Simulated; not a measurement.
# ZrSe2 (1T sheet): Hubbard U and Hund's J by constrained RPA

Wanted: the parameters of a Hubbard-Kanamori model for ZrSe2 (1T sheet).

Calculated with an electronic-structure code; non-magnetic PBE, then constrained RPA, plane waves, PAW.

**1. Set-up**

The cell holds 3 atoms: 1 Zr and 2 Se. Its edges and angles: a = 3.807 Å, b = 3.807 Å, c = 29.947 Å, α = 90.0°, β = 90.0°, γ = 120.0°. Vacuum lies along c.

The structure was relaxed with PBE. The structure was generated from a model, not taken from a measurement. The runs that relaxed it are not among those shown. The program's search for lower electronic states was switched off, so nothing shows that the state found is the lowest. The default PAW set here is soft_2. Its files were made with PBE. The Coulomb interaction is cut off across the vacuum.

**2. PBE bands and orbital weights**

This step: DFT, PBE, plane waves, PAW.

input.yaml reads:

```yaml
crystal:
  lattice:
    - [0.0, 2.69193019, 2.69193019]
    - [2.69193019, -2.69193019, 0.0]
    - [17.28985399, 17.28985399, -17.28985399]
  atoms:
    - { symbol: Zr, position: [0.0, 0.0, 0.3184544851] }
    - { symbol: Se, position: [0.3333333333, 0.6666666667, 0.3711172951] }
    - { symbol: Se, position: [0.6666666667, 0.3333333333, 0.265791675] }
  periodic: [true, true, false]
kpoints:
  mp_grid: { grid: [6, 6, 1] }
  band_path:
    path:
      - [0.0, 0.0, 0.0]
      - [0.5, 0.0, 0.0]
      - [0.33333333, 0.33333333, 0.0]
      - [0.0, 0.0, 0.0]
    npoints: 10
hamiltonian:
  xc: pbe
scf:
  occupations: { method: gaussian, width: 0.08 }
  n_extra_bands: 19
  max_iter: 150
  lower_state_search: "off"
output:
  eigenvalues: true
  forces: true
  stress: true
  fatbands: true
  write_density: true
  write_potential: true
  elf: true
  volumetric_format: npy
```

On the command line:

```bash
> dft run input.yaml --threads 8 --pin off --max-ram 14745MiB --backend cpu --events-out ev --progress --plain --runs-dir out
```

Numbers of over 12 decimals in the logs are rounded to 6 here.

The program printed:

```text
scf.n_extra_bands = 19 over 22 filled bands (N_el = 44.0): the run solves 41 bands
Engine: dft, aarch64-unknown-linux-gnu
Pseudopotentials: kind: paw
Pseudopotential: Zr, paw, valence charge 12, recommended cutoff 420 eV (normal), Zr.paw
Pseudopotential: Se, paw, valence charge 16, recommended cutoff 420 eV (normal), Se.paw
Functional definition: PBE
  parameter kappa = 0.804
  parameter beta = 0.066725
  exchange = pbe_x(kappa = kappa, mu = beta*pi^2/3)
  correlation = pbe_c(beta = beta)
Crystal: 3 atoms, lattice volume = 375.872 Å³
Basis set: ecut = 420 eV, 7313 PW (Γ), exchange–correlation on 54×54×432 points (8 copies of the dense FFT grid, shifted against one another)
Bands: 41, of which v1, the nominal top of the filled ones, is band 22 counted from 1 (21 counted from 0)
Symmetry: 12 space group operations
Space group: P-3m1 (ITA 164), of the structure as read, at distance tolerance 7.2e-5 Å
k-points: 7 of 36
Non-local potential: Zr, projectors of the file, l = 0: 3, l = 1: 2, l = 2: 2, l = 3: 2
Non-local potential: Se, projectors of the file, l = 0: 2, l = 1: 2, l = 2: 3, l = 3: 1
PAW form: soft (Blöchl's): semilocal exchange-correlation on the pseudo side does not see the compensation charge
PAW one-centre angular grid: Zr, 590 points (default); XC on 64 Gauss nodes
PAW one-centre angular grid: Se, 590 points (default); XC on 64 Gauss nodes
Initial density: superposition of atomic densities (neutral atoms: chi_scale 0, normalization atom), corrected by the library's trained network
Initial wavefunctions: pseudopotential atomic-orbital guess
Functional: x = pbe(κ = 0.804, μ = 0.219515), c = pbe(β = 0.066725)
SCF iter   1: F=—  HF=-15126.048831 eV  |F-HF|=—  |Δ(HF+E_count)|=         —  Δρ=5.65e-4  dr2=2.62e-3  ethr=1.77e-3  ⟨swp⟩=9.4  Hψ=1802  notcnv=0  defer=50
preconditioner: auto → Resta (q_TF=auto, 1.908 Å⁻¹)  ε∞=1.4  [insulator: Δε(μ)=0.527 eV  Ē_g=11.964 eV  σ=0.080 eV  W_gap=1.00  n_scr=24 (ndim 8)  ℏωp=7.7 eV  f_vac=0.773  D(μ)=0.00/eV (n_scr^D=0)  ε∞_Penn≈1.4  vacuum switching on, ρ_ref=1.0e-2 e/Å³]
SCF iter   2: F=—  HF=-15126.043318 eV  |F-HF|=—  |Δ(HF+E_count)|=   5.51e-3  Δρ=4.66e-4  dr2=2.38e-3  ethr=5.95e-6  ⟨swp⟩=3.7  Hψ=588  notcnv=0  defer=86
SCF iter   3: F=—  HF=-15126.043067 eV  |F-HF|=—  |Δ(HF+E_count)|=   2.51e-4  Δρ=2.27e-4  dr2=1.30e-4  ethr=5.40e-6  ⟨swp⟩=2.0  Hψ=239  notcnv=0  defer=86
SCF iter   4: F=—  HF=-15126.043576 eV  |F-HF|=—  |Δ(HF+E_count)|=   5.10e-4  Δρ=7.28e-5  dr2=1.27e-5  ethr=2.95e-7  ⟨swp⟩=3.0  Hψ=317  notcnv=0  defer=86
SCF iter   5: F=—  HF=-15126.043774 eV  |F-HF|=—  |Δ(HF+E_count)|=   1.98e-4  Δρ=1.86e-5  dr2=1.23e-6  ethr=2.88e-8  ⟨swp⟩=3.3  Hψ=407  notcnv=0  defer=87
SCF iter   6: F=-15126.043776 eV  HF=-15126.043775 eV  |F-HF|=3.72e-8  |Δ(HF+E_count)|=   1.23e-6  Δρ=3.14e-6  dr2=7.61e-8  ethr=2.27e-10  ⟨swp⟩=30.6  Hψ=3570  notcnv=0
SCF 1 converged in 6 iterations: F = -15126.043776 eV  dr2 = 7.61e-8
  greatest PAW one-centre occupation: 1.000 electrons in one spin orbital (limit 2), on the Se atom at site 2 (counted from 0), in its partial waves of l = 2
NSCF: frozen V_eff on 31 k-points
WARN: The input density's exchange-correlation potential varies sharply where the density is thin. Do not read a vacuum level from v_tot or v_xc, or from such a field of the output density. On a cell that repeats whose density bears no net charge and no dipole along the vacuum's axis use v_es (v_loc + v_h of the components); under efield.dipole_correction with no amplitude use v_es + v_field, which holds any external [...]
SCF converged after 6 iterations
Free energy (F): -15126.043776 eV
Harris-Foulkes:  -15126.043775 eV  (|F-HF|=3.72e-8)
Internal energy: -15126.043775 eV  (E = F + TS)
E sigma→0 (E₀):  -15126.043775 eV
Entropy (-TS):   -0.000000 eV (-0.000 meV/atom)
Fermi energy:    -5.381237 eV
--- Per-component energies (eV) ---
  E_band       = -1523.634181
  E_kinetic    = 569.058827
  E_local      = -87172.121135  (includes V_loc(G=0)·N_el)
  E_nonlocal   = -1114.197090
  E_hartree    = 43110.922049
  E_xc         = -370.642458
  E_vxc        = -387.870414  (∫ρ·V_xc dr)
  E_paw        = -6775.239670  (= ΣΔE_a)
  E_vpaw       = 359.695957  (= ΣTr[D̂ρ^β])
  E_aug_tail   = -0.001173  (compensation charges beyond the density's cutoff)
  E_ewald      = 36626.176873
  E_smearing   = -0.000000  (= −TS)
  E_closure    = 0.000000  (closes the sum)
  Σ components = -15126.043776   (vs F -15126.043776, Δ=0.00e0)
--- Forces (eV/Å), atoms counted from 1 ---
  atom   1  Zr    -0.00000000     0.00000000     0.00000000
  atom   2  Se    -0.00010765    -0.00010765     0.00010765
  atom   3  Se     0.00010765     0.00010765    -0.00010765
  max |Σ_I F_I| component: 4.63e-18 eV/Å
--- 2D stress c σ (N/m, compression-positive) ---
       -0.001755       0.000877      -0.000877
        0.000877      -0.001755      -0.000877
       -0.000877      -0.000877      -0.001755
  P = ½ c Tr σ = -0.0026 N/m
--- Band table (eV; the first three rows and the last of 7) ---
  k-point 0: bands = [... 18 lower, -8.1292, -6.7184, -5.6387, -5.6387, -4.5193, -4.5193, -3.9120, -1.1441 (-1.1441°), ... 15 higher]
  k-point 1: bands = [... 18 lower, -8.0157, -7.2053, -6.3101, -6.2914, -4.5481, -3.7891, -3.4399, -2.0357, ... 15 higher]
  k-point 2: bands = [... 18 lower, -8.2661, -7.9657, -6.7390, -6.6969, -4.9500, -3.2272, -2.9479, -1.4088, ... 15 higher]
  k-point 6: bands = [... 18 lower, -9.0139, -7.7045, -7.7045, -7.5641, -3.8080, -3.2079, -3.2079, -1.2603, ... 15 higher]
  ° read free of the cell's end (the report's vacuum.weakly_bound_levels)
```

It took 4 s on 8 threads of Arm Neoverse V2, shared host; peak memory 0.96 GiB.

This step gave:

- filled bands: 22
- gap: 0.5196 eV
- valence top at: Γ
- conduction bottom at: M
- least direct gap: 1.119 eV

The gap is indirect, with the least direct gap 0.60 eV higher.

Electronic bands along the path, in eV, zero at the Fermi level:

```tsv
point	band 19	band 20	band 21	band 22	band 23	band 24	band 25	band 26
Γ	-2.75	-1.34	-0.26	-0.26	0.86	0.86	1.47	4.24
halfway	-2.71	-2.57	-1.20	-1.00	0.62	1.95	2.22	3.42
M	-2.74	-2.67	-1.71	-1.30	0.26	2.31	2.65	4.48
halfway	-2.68	-2.58	-2.28	-1.79	1.01	2.29	2.40	3.90
K	-3.63	-2.32	-2.32	-2.18	1.57	2.17	2.17	4.12
halfway	-3.02	-2.33	-1.94	-1.03	1.17	1.55	2.48	3.49
Γ	-2.75	-1.34	-0.26	-0.26	0.86	0.86	1.47	4.24
```

Of the projections kept (Zr 4d, Se 4p), the largest for each band there; the rest of the weight can lie on other orbitals:

```tsv
point	band 19	band 20	band 21	band 22	band 23	band 24	band 25	band 26
Γ	Zr 4d 0.50	Se 4p 0.99	Se 4p 0.99	Se 4p 0.99	Zr 4d 0.98	Zr 4d 0.98	Zr 4d 0.69	Zr 4d 0.49
M	Se 4p 0.60	Se 4p 0.57	Se 4p 0.97	Se 4p 0.97	Zr 4d 0.78	Zr 4d 1.00	Zr 4d 0.85	Zr 4d 0.55
K	Se 4p 0.73	Se 4p 0.71	Se 4p 0.71	Se 4p 0.97	Zr 4d 0.91	Zr 4d 0.73	Zr 4d 0.73	Zr 4d 0.53
Γ	Zr 4d 0.50	Se 4p 0.99	Se 4p 0.99	Se 4p 0.99	Zr 4d 0.98	Zr 4d 0.98	Zr 4d 0.69	Zr 4d 0.49
```

Electrostatic potential energy in the ca plane at fractional y = 0.000, with atoms of Zr within 0.2 Å of it. With pseudopotentials it is smooth inside the atoms' cores, unlike the true potential.

Values in eV, 6 rows by 16 columns, each cell a mean:
```
  0   0   0   0   0   0  -1  -6 -34 -36  -7  -1   0   0   0   0
  0   0   0   0   0   0  -1  -4 -14 -16  -5  -1   0   0   0   0
  0   0   0   0   0   0  -2  -7  -5  -5  -7  -3   0   0   0   0
  0   0   0   0   0   0  -2  -6  -6  -6  -6  -2   0   0   0   0
  0   0   0   0   0   0  -1  -4 -21 -23  -5  -1   0   0   0   0
  0   0   0   0   0   0  -1  -6 -36 -38  -8  -1   0   0   0   0
```
Columns run along c (16.0 Å, from fractional 0.02 to 0.56 of the cell; values clipped at the 3rd and 97th percentile), rows up along a (3.8 Å). Atoms in or near the plane, at fractional coordinates: Zr at (0.32, 0.00).

Valence density in the ca plane at fractional y = 0.000, with atoms of Zr within 0.2 Å of it. It is the smooth field of the valence electrons, not physical close to the nuclei.

Ten steps, logarithmic in the rise over the least value, from '0' (0.0 e/Å³) to '9' (3.9 e/Å³), each cell a mean:
```
00000000000000000011236999963211000000000000
00000000000000000012235788743221000000000000
00000000000000000123344455444332100000000000
00000000000000001234444333344442100000000000
00000000000000001234554333345543200000000000
00000000000000001234444333344443100000000000
00000000000000000123444444444432100000000000
00000000000000000122334677543321100000000000
00000000000000000012236899853211000000000000
00000000000000000011237999963210000000000000
```
Columns run along c (16.0 Å, from fractional 0.02 to 0.56 of the cell), rows up along a (3.8 Å). Atoms in or near the plane, at fractional coordinates: Zr at (0.32, 0.00).

**3. Constrained RPA: Zr t2g, bands c1 to c3, 6×6×1 mesh, medium accuracy**

Constrained RPA screens the interaction with every transition except those inside the target bands, which a later many-body model would treat itself.

This step: constrained RPA on PBE, plane waves, PAW.

input.yaml, the sections that differ from step 2:

```yaml
kpoints:
  mp_grid: { grid: [6, 6, 1] }
output:
  crpa:
    kmesh: [6, 6, 1]
    target_bands: [c1, c3]
    projections: [{ species: Zr, l: d, shell: 4, orbitals: [dxz, dyz, dxy] }]
  local_orbitals:
    kmesh: [12, 12, 1]
    orbitals: [{ species: Zr, l: d, shell: 4, orbitals: [dxz, dyz, dxy] }]
    window: { bands: [c1, c3] }
    seedname: lo
# crystal, hamiltonian, scf: as in step 2
```

The program printed:

```text
[...]
Crystal: 3 atoms, lattice volume = 375.872 Å³
Basis set: ecut = 420 eV, 7313 PW (Γ)
Bands: 41, of which v1, the nominal top of the filled ones, is band 22 counted from 1 (21 counted from 0)
Symmetry: 12 space group operations
[...]
k-points: 7 of 36
[...]
SCF iter   1: F=—  HF=-15126.048903 eV  |F-HF|=—  |Δ(HF+E_count)|=         —  Δρ=5.65e-4  dr2=2.62e-3  ethr=1.77e-3  ⟨swp⟩=9.4  Hψ=1802  notcnv=0  defer=50
[...]
SCF iter   6: F=-15126.043792 eV  HF=-15126.043792 eV  |F-HF|=2.04e-8  |Δ(HF+E_count)|=   1.34e-6  Δρ=3.20e-6  dr2=7.74e-8  ethr=2.27e-10  ⟨swp⟩=20.1  Hψ=2402  notcnv=0
SCF 1 converged in 6 iterations: F = -15126.043792 eV  dr2 = 7.74e-8
[...]
NSCF: frozen V_eff on 22 k-points
[...]
cRPA screening: q 1/36
cRPA screening: q 2/36
cRPA screening: q 8/36 (q-point 3)
cRPA screening: q 14/36 (q-point 4)
cRPA screening: q 17/36 (q-point 8)
cRPA screening: q 23/36 (q-point 9)
cRPA screening: q 35/36 (q-point 15)
SCF converged after 6 iterations
Free energy (F): -15126.043792 eV
[...]
Internal energy: -15126.043792 eV  (E = F + TS)
E sigma→0 (E₀):  -15126.043792 eV
Entropy (-TS):   -0.000000 eV (-0.000 meV/atom)
Fermi energy:    -5.381155 eV
[...]
--- Band table (eV; the first three rows and the last of 7) ---
  k-point 0: bands = [... 18 lower, -8.1291, -6.7183, -5.6386, -5.6386, -4.5193, -4.5193, -3.9119, -1.1440, ... 15 higher]
  k-point 1: bands = [... 18 lower, -8.0156, -7.2052, -6.3100, -6.2913, -4.5480, -3.7891, -3.4398, -2.0355, ... 15 higher]
  k-point 2: bands = [... 18 lower, -8.2660, -7.9656, -6.7389, -6.6969, -4.9500, -3.2271, -2.9478, -1.4086, ... 15 higher]
  k-point 6: bands = [... 18 lower, -9.0139, -7.7044, -7.7044, -7.5640, -3.8079, -3.2079, -3.2079, -1.2602, ... 15 higher]
  the weakly bound empty levels are not read free of the cell's end (no_gap_told)
--- cRPA (band scheme, projected local orbitals): target bands 23..25 (1-based), 3 Wannier function(s), 6×6×1 mesh, 50 bands' worth read of 55 solved, ecut_chi 136.0 eV, v(q+G=0) probe_charge, pair densities all_electron ---
  bands read: the sum over 50 bands ends inside a degenerate multiplet in 1 slot, whose members it reads at an even weight; the widest, k=0: bands 50 to 51 (counted from 1) at 1/2 each
  χ-basis size per q: N_G = 1338..1389
  window electrons = 0.0000, filled by tetrahedron_uncorrected; constrained ε̄⁻¹(q = 0, 0) head = 0.411150; min gauge Gram eig = 0.6090
  Kanamori averages over each shell's own Wannier functions (sites counted from 0, functions from 1):
    Site 0, 4D, 3 of 5 d orbitals (Wannier functions 1, 2, 3; wannier90's mr 2, 3, 5):
      screened: U = 2.0075 eV, U' = 1.5346 eV, J = 0.2256 eV
      screened, to within: U = 3.5e-3 eV, U' = 3.5e-3 eV, J = 3.9e-4 eV
      bare: V = 9.2120 eV, V' = 8.5010 eV, J = 0.3234 eV
  Hermiticity witness max|P − P†| over intra, direct and exchange elements: 4.44e-15 eV (screened), 2.00e-17 eV (bare)
  Reality witness max|Im| over intra, direct and exchange elements: 8.63e-17 eV (screened), 6.66e-17 eV (bare)
```

It took 1.7 min on 8 threads; peak memory 2.9 GiB.

Numbers from this step:

```
U                                                 : 2.008 eV
U prime (inter-orbital)                           : 1.535 eV
J                                                 : 0.2256 eV
bare V                                            : 9.212 eV
bare J                                            : 0.3234 eV
stated bound on U                                 : 0.003444 eV
U over bare V                                     : 0.2179
electrons in the window                           : 0
head of the constrained inverse dielectric matrix : 0.4111
least eigenvalue of the projection's overlap      : 0.6090
target functions                                  : 3
bands in the sums                                 : 50
r.m.s. miss of the model bands                    : 0.002794 eV
width of the target bands                         : 2.388 eV
weight of the projected orbitals in the window    : 0.8019
```

On the Zr t2g shell, screening brings the on-site interaction from 9.2 eV down to U = 2.01 eV.

Kanamori averages over each shell's functions. Crpa shells, by row:

```tsv
site	element	shell	orbitals	U (eV)	U' (eV)	J (eV)	bare V (eV)	bare V' (eV)	bare J (eV)	bound on U (eV)
1	Zr	4D	3	2.008	1.535	0.2256	9.212	8.501	0.3234	0.003444
```

Density-density elements U_iijj, eV. U matrix, by row:

```tsv
orbital	Zr1 dxz	Zr1 dyz	Zr1 dxy
Zr1 dxz	2.008	1.535	1.535
Zr1 dyz	1.535	2.008	1.535
Zr1 dxy	1.535	1.535	2.008
```

Exchange elements U_ijji, eV. J matrix, by row:

```tsv
orbital	Zr1 dxz	Zr1 dyz	Zr1 dxy
Zr1 dxz	-	0.226	0.226
Zr1 dyz	0.226	-	0.226
Zr1 dxy	0.226	0.226	-
```

Projected local orbitals of the target window. The electronic bands at the labelled points (eV, zero at the Fermi level; # counts the bands kept):

```tsv
point	#1	#2	#3
Γ	0.86	0.86	1.47
halfway	0.62	1.95	2.22
M	0.26	2.31	2.65
halfway	1.01	2.29	2.40
K	1.57	2.17	2.17
halfway	1.17	1.55	2.48
Γ	0.86	0.86	1.47
```

The same for Kohn-Sham, solved directly:

```tsv
point	#1	#2	#3
Γ	0.86	0.86	1.47
M	0.26	2.31	2.65
K	1.57	2.17	2.17
Γ	0.86	0.86	1.47
```

The first set of electronic bands as a text plot (rows in eV, shown from 0.3 to 1.5 only):

```
    1.4 |*                            **     **                 *
    1.4 |
    1.3 |                            *         ***       **
    1.3 |
    1.2 |   **                                    **
    1.2 |                           *
    1.1 |                                           *****  **
    1.1 |                                                ****
    1.0 |
    1.0 | **                       *                         ***
    0.9 |   **                                               ***
    0.9 | **  **
    0.8 |*                        *                             *
    0.8 |
    0.7 |       **
    0.7 |
    0.6 |         **            **
    0.6 |
    0.5 |
    0.5 |           **
    0.4 |                      *
    0.4 |             **
    0.3 |               **    *
    0.3 |                 ****
         Γ                   M           K                      Γ
```

Onsite levels, by row:

```tsv
orbital	level less Fermi level (eV)
Zr1 dxz	1.724
Zr1 dyz	1.724
Zr1 dxy	1.724
```

Largest distinct elements between sites. Hoppings, by row:

```tsv
from	to	cell	distance (Å)	t (eV)
Zr1 dxy	Zr1 dxy	0 1 0	3.807	-0.4264
Zr1 dyz	Zr1 dyz	0 1 0	3.807	0.1062
Zr1 dyz	Zr1 dxz	0 1 0	3.807	0.092
Zr1 dxy	Zr1 dxy	0 2 0	7.614	-0.068
Zr1 dyz	Zr1 dxz	2 1 0	6.594	-0.0371
Zr1 dxy	Zr1 dxy	0 3 0	11.42	-0.0233
Zr1 dyz	Zr1 dxy	-1 -3 0	10.07	-0.0165
Zr1 dxy	Zr1 dxy	0 4 0	15.23	-0.0118
Zr1 dxy	Zr1 dyz	2 2 0	7.614	0.0101
Zr1 dxy	Zr1 dxz	2 2 0	7.614	-0.0081
Zr1 dxz	Zr1 dxy	1 1 0	3.807	-0.0075
Zr1 dxy	Zr1 dxz	1 3 0	10.07	0.0068
```

(Part 1 of 2 ends here.)

[Paths, hosts, dates, memory and timing lines, banners, echoed tables and standing remarks are left out of the program output.]

[Logs are printed without paths, hosts, clocks, repeated set-up lines and the standing remarks that a program may print on its own settings, such as how far it seeks lower states.]

[Runs of the session that timed out or met a known fault of the program may be left out.]

[Hosts, paths, dates, database ids (printed as entryN), source tags and the programs' standing remarks are cut or masked in the printed files.]
